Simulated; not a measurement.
# Band gap of WTe2/WTe2 (multilayer of trigonal-prismatic sheets) from density functionals to GW, part 2 of 2

What gap does each level of theory give for WTe2/WTe2 (multilayer of trigonal-prismatic sheets), and in what time?

Density functionals, hybrids and G0W0, plane waves, PAW. Known limits of the many-body steps: finite bands, screening cutoff and k mesh; no spin-orbit coupling in G0W0; screening cutoff under 40 eV in some runs.

So far. Step 3 (PBEsol+SOC on the 6×6×1 mesh): Over mesh and listed points the gap is 0.747 eV, from k = Γ to k = (0.200, 0.200, 0.000). The least direct gap found is 1.011 eV, at k = (0.333, 0.333, 0.000). On the 6×6×1 mesh alone the same run gives 0.867 eV, so that mesh misses an edge of PBEsol+SOC: 0.867 − 0.747 = +0.120 eV.

## 5. G0W0@PBEsol, 9×9×1 mesh, 599 empty bands, screening to 70 eV

G0W0 replaces the xc potential by a self-energy built once from the orbitals of the start. Levels are corrected in the window of bands that the input names, at points of the mesh.

This step: G0W0 on PBEsol, plane waves, PAW.

File input.yaml:

```yaml
crystal:
  lattice:
    - [3.4430240808, 0.0, 0.0]
    - [-1.7215120404, 2.9817463198, 0.0]
    - [0.0, 0.0, 43.9]
  atoms:
    - { symbol: W, position: [0.3333333333, 0.6666666667, 0.4237814012] }
    - { symbol: Te, position: [0.6666666667, 0.3333333333, 0.4653932267] }
    - { symbol: Te, position: [0.6666666667, 0.3333333333, 0.3822374174] }
    - { symbol: W, position: [0.6666666667, 0.3333333333, 0.5762185988] }
    - { symbol: Te, position: [0.3333333333, 0.6666666667, 0.6177625826] }
    - { symbol: Te, position: [0.3333333333, 0.6666666667, 0.5346067733] }
  periodic: [true, true, false]
kpoints:
  mp_grid: { grid: [9, 9, 1] }
hamiltonian:
  xc: pbesol
scf:
  occupations: { method: fixed }
  convergence: { dr2_threshold: 1.0e-10 }
gw:
  n_empty_bands: 599
  ecut_chi: 70.0
  qp_bands: [v2, c2]
  qp_kpoints: band_edges
  screening: { model: contour_deformation }
```

The run is started by

```sh
$ dft run input.yaml --threads 3 --pin off --max-ram 92160MiB --backend cuda --events-out ev --progress --plain --runs-dir out --devices 1 --max-vram 13GiB
```

Numbers of over 12 decimals in the logs are rounded to 6 here.

The log of the run:

```text
GPUs: using 1 of 1 available (devices: 1).
[...]
GPU FFT provider: cuFFT
GPU libraries: cuBLAS 13.8.2, cuFFT 12.4.0, cuSOLVER 12.3.4
Crystal: 6 atoms, lattice volume = 450.687 Å³
Basis set: ecut = 420 eV, 8739 PW (Γ)
Bands: 56, of which v1, the nominal top of the filled ones, is band 46 counted from 1 (45 counted from 0)
Symmetry: 12 space group operations
[...]
k-points: 12 of 81
[...]
1    48     -1.9277   -12.7498    -3.7639   -17.0369  0.7410    -1.3946    -1.4045  root
[...]
11    45     -4.9003   -16.9728     0.3522   -16.6329  0.7326    -4.8880    -4.8880  root
    11    46     -4.6239   -17.5364     0.1732   -17.4267  0.7325    -4.5605    -4.5604  root
    11    47     -3.3328   -14.9959    -3.6664   -19.1973  0.7261    -2.7902    -2.7978  root
    11    48     -3.3328   -14.9959    -3.6664   -19.1973  0.7261    -2.7902    -2.7978  root
[key lines of the parts left out:]
SCF converged after 13 iterations
Free energy (F): -48119.566555 eV
Fermi energy:    -4.546095 eV
```

Elapsed: 98 s, on 1 × NVIDIA H100 80GB HBM3 (shared by 6 runs) with 3 threads of AMD EPYC 7R13 (Zen 3), shared host; peak memory 3.2 GiB.

Numbers from this step:

```yaml
bands_summed: 645
plane_waves_in_the_screening_matrix: 629
g0w0_gap_over_the_corrected_points: 1.338 eV
k_of_the_valence_top: 0, 0, 0
k_of_the_conduction_bottom: 0.2222, 0.2222, 0
starting_gap_on_the_mesh: 0.9584 eV
z_at_the_valence_top: 0.7459
z_at_the_conduction_bottom: 0.7430
least_direct_g0w0_gap_over_the_corrected_points: 1.763 eV
```

Over 10 of 12 irreducible mesh points the G0W0 gap is 1.338 eV, from k = Γ to k = (0.222, 0.222, 0.000). The PBEsol gap of this run on the mesh is 0.958 eV. The two states that bound the G0W0 gap lie that far apart at the start, so the correction of the gap is 1.338 − 0.958 = +0.380 eV.

## 6. The ladder

Each gap is the least one over the points named; times are wall times on shared hosts, not benchmarks. A G0W0 time includes the run's own self-consistent start. Runs with listed points see these and the mesh alone, so an edge that moves elsewhere is missed. Rows marked * are further runs, not shown as steps, whose inputs differ from the G0W0 step on the same start in the columns given; solver thresholds can differ too.

| level | mesh | files, cutoff | bands summed, screening | points | gap (eV) | valence top | conduction bottom | least direct gap (eV) | time |
| --- | --- | --- | --- | --- | --- | --- | --- | --- | --- |
| PBEsol | 6×6×1 | soft_2 PAW, 420 eV | - | mesh and path | 0.843 | Γ | (0.200, 0.200, 0.000) | 1.290 | 8.1 s |
| PBEsol+SOC | 6×6×1 | soft_2 PAW, 420 eV | - | mesh and listed points | 0.747 | Γ | (0.200, 0.200, 0.000) | 1.011 | 11 s |
| HSE06 | 6×6×1 | soft_2 PAW, 420 eV | - | mesh and listed points | 1.249 | Γ | (0.200, 0.200, 0.000) | 1.745 | 50 s |
| G0W0@PBEsol* | 9×9×1 | soft_2 PAW, 420 eV | 285, 38 eV | 10 of 12 irreducible mesh points | 1.269 | Γ | (0.222, 0.222, 0.000) | 1.775 | 45 s |
| G0W0@PBEsol | 9×9×1 | soft_2 PAW, 420 eV | 645, 70 eV | 10 of 12 irreducible mesh points | 1.338 | Γ | (0.222, 0.222, 0.000) | 1.763 | 98 s |

## 7. Outcome

* PBEsol, over mesh and path: 0.843 eV
* PBEsol+SOC, over mesh and listed points: 0.747 eV
* HSE06, over mesh and listed points: 1.249 eV
* G0W0@PBEsol (645 bands, 9×9×1), over 10 of 12 irreducible mesh points: 1.338 eV
* known limits: finite bands, screening cutoff and k mesh; no spin-orbit coupling in G0W0; screening cutoff under 40 eV in some runs

**Reading.** The rows run from 0.747 eV (PBEsol+SOC) to 1.338 eV (G0W0@PBEsol (645 bands, 9×9×1)). They differ in mesh, bands and screening cutoff of G0W0 and the points over which the gap was sought as well as in level, so only pairs that share these are like for like. PBEsol+SOC against PBEsol: 0.747 − 0.843 = −0.096 eV, with the same mesh, set of files (read in its fully relativistic form for the spin-orbit run) and cutoff, and both edges at the same k points. The spin-orbit run sees mesh and listed points alone, so its gap is an upper bound: the coupling can move an edge off these points, and the change over the zone, its sign included where it is small, is not known. HSE06 against PBEsol: 1.249 − 0.843 = +0.406 eV, with the same mesh, files and cutoff, and both edges at the same k points. G0W0@PBEsol (645 bands, 9×9×1) moves the gap of its own start on the mesh by 1.338 − 0.958 = +0.380 eV, between the same two levels. Over mesh and path, PBEsol puts the conduction bottom at k = (0.200, 0.200, 0.000), where no G0W0 correction was computed. The G0W0 gap over the whole zone is therefore not known from this run; at its settings it can only be equal to or under the 1.338 eV found, and no correction is carried over from another point. For the start itself the gap is 0.843 eV over mesh and path and 0.958 eV on the mesh of the G0W0 run, in runs that differ in mesh (6×6×1 and 9×9×1). What spin-orbit coupling does to the G0W0 levels was not computed, so no sum with the G0W0 gap is formed. For G0W0@PBEsol: from 285 bands and 38 eV to 645 bands and 70 eV the gap moves by 1.338 − 1.269 = +0.069 eV; bands and screening cutoff rise together, so their parts are not told apart. Two runs can't test a law of convergence, so the limit is not known. The G0W0 runs are scalar-relativistic. No pair of G0W0 runs that differ in the mesh alone is shown (9×9×1 is a supercell whose nearest images lie 31 Å apart), so the error from the mesh is not known here. G0W0 is shown with one set of atomic data (soft_2 PAW), so the error from the files is not known here. A screening cutoff under 40 eV is crude: G0W0@PBEsol with 285 bands at 38 eV.

[Paths, hosts, dates, memory and timing lines, banners, echoed tables and standing remarks are left out of the program output.]

[Logs are printed without paths, hosts, clocks, repeated set-up lines and the standing remarks that a program may print on its own settings, such as how far it seeks lower states.]

[Runs of the session that timed out or met a known fault of the program may be left out.]

[Cells called generated may have been cut or substituted from an entry of the Crystallography Open Database or the Materials Project.]

[Hosts, paths, dates, database ids (printed as entryN), source tags and the programs' standing remarks are cut or masked in the printed files.]
